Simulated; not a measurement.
# ScCuPd in the AlB2 type: lattice stability ahead of a resistivity run

The plan: relax ScCuPd in the AlB2 type, check its phonons, and, if the lattice is stable, compute its Eliashberg function and ρ(T).

Main program and level: unnamed code; DFT PBE, scalar-relativistic, plane waves, PAW; PAW set soft_1.

The structure was built from a prototype and need not be the compound's stable phase.

**1. The starting structure**

Symmetry: P-6m2, No. 187, hexagonal system. Conventional cell: a = 3.840 Å, b = 3.840 Å, c = 4.032 Å, α = 90.00°, β = 90.00°, γ = 120.00°. Nearest to Sc lie 6 Cu at 3.00 Å and 6 Pd at 3.00 Å. Cu has 3 Pd at 2.22 Å and 6 Sc at 3.00 Å nearest. Pd has 3 Cu at 2.22 Å and 6 Sc at 3.00 Å nearest. Farther neighbours are not listed.

**2. Rough relaxation**

The start is far from rest, so a relaxation with loose thresholds does the first part.

Input file input.yaml:

```yaml
crystal:
  lattice:
    - [3.84048, 0.0, 0.0]
    - [-1.92024, 3.32595, 0.0]
    - [0.0, 0.0, 4.0325]
  atoms:
    - { symbol: Sc, position: [0.0, 0.0, 0.0] }
    - { symbol: Cu, position: [0.33333333, 0.66666667, 0.5] }
    - { symbol: Pd, position: [0.66666667, 0.33333333, 0.5] }
kpoints:
  mp_grid: { grid: [6, 6, 6] }
hamiltonian:
  xc: pbe
  pseudopotentials: { kind: paw, paw: { folder: soft_1 } }
scf:
  occupations: { method: gaussian, width: 0.1 }
output:
  forces: true
  stress: true
  eigenvalues: true
relax:
  adjacent_minimum: "off"
  f_tol: 0.05
  max_steps: 80
  cell: { stress_tol: 0.5 }
```

Run with:

```sh
> dft run input.yaml --threads 4 --pin off --max-ram 12288MiB --backend cpu --events-out ev --progress --plain --runs-dir out
```

Numbers of over 12 decimals in the logs are rounded to 6 here.

The program printed:

```text
The last accepted step is kept in <dir> (removed where the run ends without a failure and the disk answers)
Engine: dft, x86_64-unknown-linux-gnu
Pseudopotentials: kind: paw
Pseudopotential: Sc, paw, valence charge 11, recommended cutoff 420 eV (normal), soft_1/Sc.paw
Pseudopotential: Cu, paw, valence charge 19, recommended cutoff 420 eV (normal), soft_1/Cu.paw
Pseudopotential: Pd, paw, valence charge 18, recommended cutoff 420 eV (normal), soft_1/Pd.paw
Functional definition: PBE
  parameter kappa = 0.804
  parameter beta = 0.066725
  exchange = pbe_x(kappa = kappa, mu = beta*pi^2/3)
  correlation = pbe_c(beta = beta)
Crystal: 3 atoms, lattice volume = 51.508 Å³
Basis set: ecut = 420 eV, 1009 PW (Γ), exchange–correlation on 54×54×54 points (8 copies of the dense FFT grid, shifted against one another)
Bands: 29, of which v1, the nominal top of the filled ones, is band 24 counted from 1 (23 counted from 0)
Symmetry: 12 space group operations
Space group: P-6m2 (ITA 187), of the structure as read, at distance tolerance 3.7e-5 Å
k-points: 28 of 216 (time reversal used)
Non-local potential: Sc, projectors of the file, l = 0: 3, l = 1: 2, l = 2: 3, l = 3: 1
Non-local potential: Cu, projectors of the file, l = 0: 3, l = 1: 2, l = 2: 3, l = 3: 1
Non-local potential: Pd, projectors of the file, l = 0: 2, l = 1: 2, l = 2: 2, l = 3: 1
PAW form: soft (Blöchl's): semilocal exchange-correlation on the pseudo side does not see the compensation charge
PAW one-centre angular grid: Sc, 590 points (default); XC on 64 Gauss nodes
PAW one-centre angular grid: Cu, 590 points (default); XC on 64 Gauss nodes
PAW one-centre angular grid: Pd, 590 points (default); XC on 64 Gauss nodes
Initial density: superposition of atomic densities (chi_scale 0.1, normalization cell, long waves kept (reshape's long-wave potential 0.00 eV rms))
Initial wavefunctions: pseudopotential atomic-orbital guess
Functional: x = pbe(κ = 0.804, μ = 0.219515), c = pbe(β = 0.066725)
SCF iter   1: F=—  HF=-15749.224164 eV  |F-HF|=—  |Δ(HF+E_count)|=         —  Δρ=5.68e-1  dr2=2.90e2  ethr=3.10e-3  ⟨swp⟩=3.2  Hψ=2623  notcnv=0
preconditioner: auto → Kerker (q_TF=auto, 2.696 Å⁻¹)  [metal: Δε(μ)=0.032 eV  Ē_g=3.572 eV  σ=0.100 eV  W_gap=0.18  n_scr=20 (ndim 8)  ℏωp=25.3 eV  f_vac=0.000  D(μ)=4.55/eV (n_scr^D=58)]
SCF iter   2: F=—  HF=-15736.867574 eV  |F-HF|=—  |Δ(HF+E_count)|=    1.24e1  Δρ=1.86e-1  dr2=3.70e1  ethr=3.10e-3  ⟨swp⟩=3.2  Hψ=1931  notcnv=0  defer=4
SCF iter   3: F=—  HF=-15734.683049 eV  |F-HF|=—  |Δ(HF+E_count)|=    2.18e0  Δρ=8.11e-2  dr2=6.69e0  ethr=3.10e-3  ⟨swp⟩=2.2  Hψ=1507  notcnv=0  defer=1
SCF iter   4: F=—  HF=-15734.334840 eV  |F-HF|=—  |Δ(HF+E_count)|=   3.48e-1  Δρ=3.71e-2  dr2=1.55e0  ethr=3.10e-3  ⟨swp⟩=2.0  Hψ=981  notcnv=0  defer=2
SCF iter   5: F=—  HF=-15734.164746 eV  |F-HF|=—  |Δ(HF+E_count)|=   1.70e-1  Δρ=3.27e-2  dr2=3.32e-1  ethr=3.10e-3  ⟨swp⟩=2.2  Hψ=1279  notcnv=0  defer=11
SCF iter   6: F=—  HF=-15734.118237 eV  |F-HF|=—  |Δ(HF+E_count)|=   4.65e-2  Δρ=9.53e-3  dr2=6.31e-2  ethr=6.93e-4  ⟨swp⟩=2.0  Hψ=1289  notcnv=0  defer=13
SCF iter   7: F=—  HF=-15734.113997 eV  |F-HF|=—  |Δ(HF+E_count)|=   4.24e-3  Δρ=4.68e-3  dr2=1.67e-2  ethr=1.32e-4  ⟨swp⟩=1.8  Hψ=964  notcnv=0  defer=15
SCF iter   8: F=—  HF=-15734.112447 eV  |F-HF|=—  |Δ(HF+E_count)|=   1.55e-3  Δρ=2.34e-3  dr2=4.49e-3  ethr=3.48e-5  ⟨swp⟩=1.5  Hψ=825  notcnv=0  defer=15
SCF iter   9: F=—  HF=-15734.111849 eV  |F-HF|=—  |Δ(HF+E_count)|=   5.98e-4  Δρ=6.78e-4  dr2=3.59e-4  ethr=9.35e-6  ⟨swp⟩=1.6  Hψ=861  notcnv=0  defer=15
SCF iter  10: F=—  HF=-15734.111794 eV  |F-HF|=—  |Δ(HF+E_count)|=   5.55e-5  Δρ=1.17e-4  dr2=8.59e-6  ethr=7.48e-7  ⟨swp⟩=2.2  Hψ=1067  notcnv=0  defer=14
SCF iter  11: F=—  HF=-15734.111834 eV  |F-HF|=—  |Δ(HF+E_count)|=   4.09e-5  Δρ=5.73e-5  dr2=2.61e-6  ethr=1.79e-8  ⟨swp⟩=2.0  Hψ=1192  notcnv=0  defer=14
SCF iter  12: F=-15734.111834 eV  HF=-15734.111834 eV  |F-HF|=4.65e-9  |Δ(HF+E_count)|=   3.70e-7  Δρ=6.51e-6  dr2=2.14e-8  ethr=2.08e-10  ⟨swp⟩=5.0  Hψ=3254  notcnv=0
SCF 1 converged in 12 iterations: F = -15734.111834 eV  dr2 = 2.14e-8
  greatest PAW one-centre occupation: 1.000 electrons in one spin orbital (limit 2), on the Cu atom at site 1 (counted from 0), in its partial waves of l = 0
relax step   1: F+E_penalty+E_count = -15734.11183405 eV  Δ(F+E_penalty+E_count) = +0.000e0 eV  max|allowed force component| = 8.635e-17 eV/Å  Δτ_max = 0.0000 Å  P = +14.658 GPa  Ω = 51.508 Å³  (12 SCF iters, dr2 threshold 1.00e-7 eV, accepted)
Crystal: 3 atoms, lattice volume = 53.719 Å³
Basis set: ecut = 420 eV, 1057 PW (Γ), exchange–correlation on 54×54×54 points (8 copies of the dense FFT grid, shifted against one another)
Initial density: handed on by an earlier stage of this run
Initial wavefunctions: those handed on with the density
iter 1 solved again at ethr=2.54e-4 eV; its pass at ethr=3.10e-3 eV (dr2=1.22e-1 eV) is discarded
SCF iter   1: F=—  HF=-15734.791735 eV  |F-HF|=—  |Δ(HF+E_count)|=         —  Δρ=1.34e-2  dr2=1.24e-1  ethr=2.54e-4  ⟨swp⟩=1.0  Hψ=4334  notcnv=0
preconditioner: auto → Kerker (q_TF=auto, 2.678 Å⁻¹)  [metal: Δε(μ)=0.051 eV  Ē_g=4.812 eV  σ=0.100 eV  W_gap=0.28  n_scr=20 (ndim 8)  ℏωp=24.8 eV  f_vac=0.000  D(μ)=2.13/eV (n_scr^D=20)]
SCF iter   2: F=—  HF=-15734.778866 eV  |F-HF|=—  |Δ(HF+E_count)|=   1.29e-2  Δρ=5.18e-3  dr2=2.43e-2  ethr=2.54e-4  ⟨swp⟩=1.0  Hψ=813  notcnv=0
SCF iter   3: F=—  HF=-15734.775712 eV  |F-HF|=—  |Δ(HF+E_count)|=   3.15e-3  Δρ=3.11e-3  dr2=5.27e-3  ethr=5.06e-5  ⟨swp⟩=2.2  Hψ=1135  notcnv=0
SCF iter   4: F=—  HF=-15734.775007 eV  |F-HF|=—  |Δ(HF+E_count)|=   7.05e-4  Δρ=1.00e-3  dr2=3.95e-4  ethr=1.10e-5  ⟨swp⟩=2.0  Hψ=1024  notcnv=0
SCF iter   5: F=—  HF=-15734.774993 eV  |F-HF|=—  |Δ(HF+E_count)|=   1.37e-5  Δρ=2.03e-4  dr2=1.89e-5  ethr=8.23e-7  ⟨swp⟩=2.1  Hψ=1136  notcnv=0
SCF iter   6: F=—  HF=-15734.774952 eV  |F-HF|=—  |Δ(HF+E_count)|=   4.09e-5  Δρ=7.51e-5  dr2=3.04e-6  ethr=3.95e-8  ⟨swp⟩=2.0  Hψ=1354  notcnv=0
SCF iter   7: F=—  HF=-15734.774954 eV  |F-HF|=—  |Δ(HF+E_count)|=   2.03e-6  Δρ=2.91e-5  dr2=4.99e-7  ethr=6.34e-9  ⟨swp⟩=2.0  Hψ=1140  notcnv=0
SCF iter   8: F=-15734.774954 eV  HF=-15734.774954 eV  |F-HF|=2.49e-8  |Δ(HF+E_count)|=   2.26e-8  Δρ=7.58e-6  dr2=4.16e-8  ethr=6.25e-10  ⟨swp⟩=5.0  Hψ=3354  notcnv=0
SCF 2 converged in 8 iterations: F = -15734.774954 eV  dr2 = 4.16e-8
[...]
SCF iter   7: F=—  HF=-15735.010806 eV  |F-HF|=—  |Δ(HF+E_count)|=   2.07e-7  Δρ=1.84e-5  dr2=3.49e-7  ethr=6.25e-10  ⟨swp⟩=4.8  Hψ=3330  notcnv=0
SCF iter   8: F=-15735.010806 eV  HF=-15735.010806 eV  |F-HF|=3.28e-8  |Δ(HF+E_count)|=   4.99e-8  Δρ=5.02e-6  dr2=1.84e-8  ethr=6.25e-10  ⟨swp⟩=4.5  Hψ=2999  notcnv=0
SCF 3 converged in 8 iterations: F = -15735.010806 eV  dr2 = 1.84e-8
relax step   3: F+E_penalty+E_count = -15735.01080550 eV  Δ(F+E_penalty+E_count) = -2.359e-1 eV  max|allowed force component| = 1.079e-16 eV/Å  Δτ_max = 0.0000 Å  P = +1.837 GPa  Ω = 53.104 Å³  energy of the carried Pulay correction = -8.551e-4 eV  (8 SCF iters, dr2 threshold 3.00e-7 eV, accepted)
[... from here on, the SCF cycles and remarks between the steps are left out ...]
relax step   4: F+E_penalty+E_count = -15735.15871653 eV  Δ(F+E_penalty+E_count) = -1.479e-1 eV  max|allowed force component| = 8.943e-17 eV/Å  Δτ_max = 0.0000 Å  P = +1.027 GPa  Ω = 52.205 Å³  energy of the carried Pulay correction = -6.481e-4 eV  (7 SCF iters, dr2 threshold 3.00e-7 eV, accepted)
relax step   5: F+E_penalty+E_count = -15735.29660145 eV  Δ(F+E_penalty+E_count) = -1.379e-1 eV  max|allowed force component| = 3.392e-17 eV/Å  Δτ_max = 0.0000 Å  P = +0.610 GPa  Ω = 51.058 Å³  energy of the carried Pulay correction = -3.421e-4 eV  (7 SCF iters, dr2 threshold 3.00e-7 eV, accepted)
relax step   6: F+E_penalty+E_count = -15735.34058654 eV  Δ(F+E_penalty+E_count) = -4.399e-2 eV  max|allowed force component| = 4.934e-17 eV/Å  Δτ_max = 0.0000 Å  P = +0.635 GPa  Ω = 49.700 Å³  energy of the carried Pulay correction = +5.821e-5 eV  (9 SCF iters, dr2 threshold 3.00e-7 eV, accepted)
relax step   7: F+E_penalty+E_count = -15735.34104513 eV  Δ(F+E_penalty+E_count) = -4.586e-4 eV  max|allowed force component| = 6.168e-17 eV/Å  Δτ_max = 0.0000 Å  P = -0.164 GPa  Ω = 49.979 Å³  energy of the carried Pulay correction = -5.254e-5 eV  (6 SCF iters, dr2 threshold 3.00e-7 eV, accepted)
relax step   8: F+E_penalty+E_count = -15735.35527492 eV  Δ(F+E_penalty+E_count) = -1.423e-2 eV  max|allowed force component| = 6.168e-17 eV/Å  Δτ_max = 0.0000 Å  P = +0.443 GPa  Ω = 49.979 Å³  stress off target by 7.82e-1 GPa  SCF on the basis re-selected at this cell (its energy is not comparable with the rows above)  (8 SCF iters)
relax step   9: F+E_penalty+E_count = -15735.35759860 eV  Δ(F+E_penalty+E_count) = -2.324e-3 eV  max|allowed force component| = 5.551e-17 eV/Å  Δτ_max = 0.0000 Å  P = -0.067 GPa  Ω = 49.984 Å³  energy of the carried Pulay correction = -2.219e-5 eV  (6 SCF iters, dr2 threshold 3.00e-7 eV, accepted)
relax step  10: F+E_penalty+E_count = -15735.34864141 eV  Δ(F+E_penalty+E_count) = +8.957e-3 eV  max|allowed force component| = 1.079e-17 eV/Å  Δτ_max = 0.0000 Å  P = -0.278 GPa  Ω = 49.483 Å³  energy of the carried Pulay correction = +5.934e-5 eV  (8 SCF iters, dr2 threshold 3.00e-7 eV, rejected (line search))
relax step  11: F+E_penalty+E_count = -15735.35849746 eV  Δ(F+E_penalty+E_count) = -8.989e-4 eV  max|allowed force component| = 5.860e-17 eV/Å  Δτ_max = 0.0000 Å  P = -0.100 GPa  Ω = 49.877 Å³  energy of the carried Pulay correction = -2.108e-6 eV  (10 SCF iters, accepted)
iter 1 solved again at ethr=3.45e-8 eV; its pass at ethr=3.10e-3 eV (dr2=1.66e-5 eV) is discarded
SCF iter   1: F=—  HF=-15735.358335 eV  |F-HF|=—  |Δ(HF+E_count)|=         —  Δρ=2.63e-4  dr2=7.60e-7  ethr=3.45e-8  ⟨swp⟩=3.0  Hψ=4968  notcnv=0
preconditioner: auto → Resta (q_TF=auto, 2.711 Å⁻¹)  ε∞=9.4  [insulator: Δε(μ)=0.109 eV  Ē_g=9.963 eV  σ=0.100 eV  W_gap=0.50  n_scr=20 (ndim 8)  ℏωp=28.8 eV  f_vac=0.000  D(μ)=1.77/eV (n_scr^D=8)  ε∞_Penn≈9.4]
SCF iter   2: F=—  HF=-15735.358429 eV  |F-HF|=—  |Δ(HF+E_count)|=   9.38e-5  Δρ=1.34e-4  dr2=2.17e-7  ethr=1.58e-9  ⟨swp⟩=1.7  Hψ=877  notcnv=0
SCF iter   3: F=—  HF=-15735.358461 eV  |F-HF|=—  |Δ(HF+E_count)|=   3.16e-5  Δρ=1.11e-5  dr2=2.68e-8  ethr=4.53e-10  ⟨swp⟩=2.0  Hψ=1125  notcnv=0
iter 4 did not close the SCF: its close was put off for the readings that it lacked (scf_convergence_deferred on its scf_iter line)
SCF iter   4: F=-15735.358461 eV  HF=-15735.358461 eV  |F-HF|=9.09e-10  |Δ(HF+E_count)|=   3.11e-8  Δρ=1.07e-6  dr2=2.13e-10  ethr=5.58e-11  ⟨swp⟩=2.0  Hψ=1387  notcnv=0
iter 5 did not close the SCF: its close was put off for the readings that it lacked (scf_convergence_deferred on its scf_iter line)
SCF iter   5: F=-15735.358461 eV  HF=-15735.358461 eV  |F-HF|=2.44e-10  |Δ(HF+E_count)|=  8.88e-10  Δρ=5.63e-7  dr2=3.89e-11  ethr=1.00e-12  ⟨swp⟩=2.0  Hψ=951  notcnv=0
SCF iter   6: F=-15735.358461 eV  HF=-15735.358461 eV  |F-HF|=1.82e-12  |Δ(HF+E_count)|=  2.62e-10  Δρ=2.96e-7  dr2=2.83e-11  ethr=1.00e-12  ⟨swp⟩=2.0  Hψ=2003  notcnv=0
SCF 12 converged in 6 iterations: F = -15735.358461 eV  dr2 = 2.83e-11
relax step  12: F+E_penalty+E_count = -15735.35846086 eV  Δ(F+E_penalty+E_count) = +3.660e-5 eV  max|allowed force component| = 6.785e-17 eV/Å  Δτ_max = 0.0000 Å  P = -0.099 GPa  Ω = 49.877 Å³  stress off target by 3.33e-1 GPa  SCF on the basis re-selected at this cell (its energy is not comparable with the rows above)  (6 SCF iters)
basis re-selected at this cell: Δ(F+E_penalty+E_count) = +3.660e-5 eV, ΔP = +0.001 GPa vs the last step (what re-selecting the basis moved, of the pressure what is left beyond the Pulay correction that the steps carried, after the strain that the cell walked since its last selection, with what the two solves' SCF thresholds leave and, on support functions, any second-order correction that the steps lacked; it is no m [...]
SCF converged after 6 iterations
Free energy (F): -15735.358461 eV
Harris-Foulkes:  -15735.358461 eV  (|F-HF|=1.82e-12)
Internal energy: -15735.349586 eV  (E = F + TS)
E sigma→0 (E₀):  -15735.354024 eV
Entropy (-TS):   -0.008874 eV (-2.958 meV/atom)
Fermi energy:    14.445293 eV
--- Per-component energies (eV) ---
  E_band       = -761.400033
  E_kinetic    = 918.778814
  E_local      = -8214.398286  (includes V_loc(G=0)·N_el)
  E_nonlocal   = 1402.548409
  E_hartree    = 3423.456861
  E_xc         = -293.765050
  E_vxc        = -370.256633  (∫ρ·V_xc dr)
  E_paw        = -6618.221649  (= ΣΔE_a)
  E_vpaw       = -1344.986793  (= ΣTr[D̂ρ^β])
  E_aug_tail   = 0.001273  (compensation charges beyond the density's cutoff)
  E_ewald      = -6353.749959
  E_smearing   = -0.008874  (= −TS)
  E_closure    = -0.000000  (closes the sum)
  Σ components = -15735.358461   (vs F -15735.358461, Δ=0.00e0)
--- Forces (eV/Å), atoms counted from 1 ---
  atom   1  Sc     0.00000000     0.00000000     0.00000000
  atom   2  Cu     0.00000000    -0.00000000    -0.00000000
  atom   3  Pd    -0.00000000    -0.00000000    -0.00000000
  max |Σ_I F_I| component: 3.70e-17 eV/Å
--- Stress (GPa, compression-positive) ---
        0.017742       0.000000       0.000000
       -0.000000       0.017742      -0.000000
        0.000000      -0.000000      -0.332803
  P = ⅓ Tr σ = -0.0991 GPa (-0.991 kbar)
--- Band table (eV; the first three rows and the last of 28) ---
  k-point 0: bands = [... 20 lower, 11.7635, 12.5055, 12.5055, 14.6128, 14.6128, 14.6776, 17.4647, 17.4647, ... 1 higher]
  k-point 1: bands = [... 20 lower, 11.9232, 12.3616, 12.3616, 15.1680, 15.2522, 15.2522, 17.0326, 17.0326, ... 1 higher]
  k-point 2: bands = [... 20 lower, 12.1636, 12.1636, 12.6510, 15.5934, 16.2793, 16.2793, 16.6136, 16.6136, ... 1 higher]
  k-point 27: bands = [... 20 lower, 12.3860, 13.1509, 13.3000, 14.5035, 14.8631, 15.1600, 15.6704, 17.7637, ... 1 higher]
--- Relaxed structure (10 steps of the walk, 9 accepted, 2 SCFs on fresh bases) ---
  F+E_penalty+E_count = -15735.35846086 eV   max|allowed force component| = 6.785e-17 eV/Å   (the final SCF, on the basis selected at the relaxed cell)
  cell:  # Å, volume = 49.8770 Å³
    - [4.376893, 0, 0.0]
    - [-2.188447, 3.790501, 0.0]
    - [0.0, 0.0, 3.006339]
  atoms:
    - { symbol: Sc, position: [0, 0, 0.0] }
    - { symbol: Cu, position: [0.333333, 0.666667, 0.500000] }
    - { symbol: Pd, position: [0.666667, 0.333333, 0.500000] }
```

Run time: 9.7 s. Hardware: 4 threads of AMD EPYC 9R14 (Zen 4), shared host; peak memory 0.49 GiB.

Relaxation path:

| step | energy less that of the first step (eV) | largest force component (eV/Å) | pressure (GPa) | volume (Å³) |
| --- | --- | --- | --- | --- |
| 1 | 0.0000 | 0.0000 | 14.66 | 51.51 |
| 2 | -0.6631 | 0.0000 | 3.68 | 53.72 |
| 3 | -0.8990 | 0.0000 | 1.84 | 53.10 |
| 4 | -1.0469 | 0.0000 | 1.03 | 52.21 |
| 5 | -1.1848 | 0.0000 | 0.61 | 51.06 |
| 6 | -1.2288 | 0.0000 | 0.63 | 49.70 |
| 7 | -1.2292 | 0.0000 | -0.16 | 49.98 |
| 8* | -1.2434 | 0.0000 | 0.44 | 49.98 |
| 9 | -1.2458 | 0.0000 | -0.07 | 49.98 |
| 10 | -1.2368 | 0.0000 | -0.28 | 49.48 |
| 11 | -1.2467 | 0.0000 | -0.10 | 49.88 |
| 12* | -1.2466 | 0.0000 | -0.10 | 49.88 |

Relaxation steps marked * repeat the geometry before them on a plane-wave basis chosen anew for their cell, so energy and pressure can jump there. Relaxation step 10 was tried and not accepted.

The run keeps the 12 symmetry operations that it works with, so distortions that break them were not tested.

| cell as run | before | after | change |
| --- | --- | --- | --- |
| a (Å) | 3.840 | 4.377 | +14.0 % |
| b (Å) | 3.840 | 4.377 | +14.0 % |
| c (Å) | 4.032 | 3.006 | -25.4 % |
| volume (Å³/atom) | 17.17 | 16.63 | -3.2 % |

Final coordinates:

```xyz
3
Lattice="4.3769 0.0000 0.0000 -2.1884 3.7905 0.0000 0.0000 0.0000 3.0063" Properties=species:S:1:pos:R:3 pbc="T T T"
Sc    0.0000    0.0000    0.0000
Cu    0.0000    2.5270    1.5032
Pd    2.1884    1.2635    1.5032
```

This step gave:

* pressure: -0.09911 GPa
* volume per atom: 16.63 Å³/atom
* metallic on mesh: yes
* gap on the k-mesh: 0 eV

The largest force is now zero by symmetry and the largest stress component 0.33 GPa.

**3. Relaxing cell and atoms**

The structure is brought to rest under this functional.

input.yaml, the sections that differ from step 2:

```yaml
crystal:
  lattice:
    - [4.3768933573, 0.0, 0.0]
    - [-2.1884466786, 3.790500837, 0.0]
    - [0.0, 0.0, 3.0063392887]
  atoms:
    - { symbol: Sc, position: [0.0, 0.0, 0.0] }
    - { symbol: Cu, position: [0.3333333333, 0.6666666667, 0.5] }
    - { symbol: Pd, position: [0.6666666667, 0.3333333333, 0.5] }
kpoints:
  mp_grid: { grid: [9, 9, 10] }
relax:
  adjacent_minimum: "off"
  f_tol: 0.005
  max_steps: 80
  cell: { stress_tol: 0.05 }
# hamiltonian, scf, output: as in step 2
```

The program printed:

```text
[the first part of the log is left out]
  E_vxc        = -370.209440  (∫ρ·V_xc dr)
  E_paw        = -6618.439965  (= ΣΔE_a)
  E_vpaw       = -1345.442952  (= ΣTr[D̂ρ^β])
  E_aug_tail   = 0.001223  (compensation charges beyond the density's cutoff)
  E_ewald      = -6321.610494
  E_smearing   = -0.010761  (= −TS)
  E_closure    = 0.000000  (closes the sum)
  Σ components = -15735.362800   (vs F -15735.362800, Δ=0.00e0)
[...]
--- Stress (GPa, compression-positive) ---
       -0.006757      -0.000000      -0.000000
       -0.000000      -0.006757      -0.000000
       -0.000000      -0.000000       0.000903
  P = ⅓ Tr σ = -0.0042 GPa (-0.042 kbar)
--- Band table (eV; the first three rows and the last of 72) ---
[...]
--- Relaxed structure (6 steps of the walk, 5 accepted, 1 SCFs on fresh bases) ---
[...]
cell:  # Å, volume = 50.3461 Å³
    - [4.342870, -2.8642982516672068e-11, 1.4180818666194763e-18]
    - [-2.171435, 3.761036, -7.090409333016372e-19]
    - [9.740322375330713e-19, 0, 3.082348]
  atoms:
    - { symbol: Sc, position: [0, 0, 0] }
    - { symbol: Cu, position: [0.333333, 0.666667, 0.500000] }
    - { symbol: Pd, position: [0.666667, 0.333333, 0.500000] }
```

Wall time 12 s (4 threads); peak memory 0.56 GiB.

Step by step:

| step | energy less that of the first step (eV) | largest force component (eV/Å) | pressure (GPa) | volume (Å³) |
| --- | --- | --- | --- | --- |
| 1 | 0.0000 | 0.0000 | 0.00 | 49.88 |
| 2 | -0.0032 | 0.0000 | -0.20 | 50.16 |
| 3 | 0.0160 | 0.0000 | 1.48 | 50.30 |
| 4 | -0.0056 | 0.0000 | -0.13 | 50.33 |
| 5 | -0.0059 | 0.0000 | 0.00 | 50.36 |
| 6 | -0.0059 | 0.0000 | 0.00 | 50.35 |
| 7 | -0.0060 | 0.0000 | 0.00 | 50.35 |

The log counts 1 steps on a newly chosen plane-wave basis, not all of them marked here; energy and pressure can jump at such steps. Relaxation step 3 was tried and not accepted.

| conventional cell, symmetrised | before | after | change |
| --- | --- | --- | --- |
| a (Å) | 4.377 | 4.343 | -0.8 % |
| b (Å) | 4.377 | 4.343 | -0.8 % |
| c (Å) | 3.006 | 3.082 | +2.5 % |
| volume (Å³/atom) | 16.63 | 16.78 | +0.9 % |

The relaxed structure:

```xyz
3
Lattice="4.3429 0.0000 0.0000 -2.1714 3.7610 0.0000 0.0000 0.0000 3.0823" Properties=species:S:1:pos:R:3 pbc="T T T"
Sc    0.0000    0.0000    0.0000
Cu    0.0000    2.5074    1.5412
Pd    2.1714    1.2537    1.5412
```

Numbers from this step:

| Property | Result |
| --- | --- |
| pressure | -0.004204 GPa |
| volume per atom | 16.78 Å³/atom |

The largest force is now zero by symmetry and the largest stress component 0.0068 GPa.

(Part 1 of 3 ends here.)

[Logs are printed without paths, hosts, clocks, repeated set-up lines and the standing remarks that a program may print on its own settings, such as how far it seeks lower states.]

[Hosts, paths, dates, database ids (printed as entryN), source tags and the programs' standing remarks are cut or masked in the printed files.]
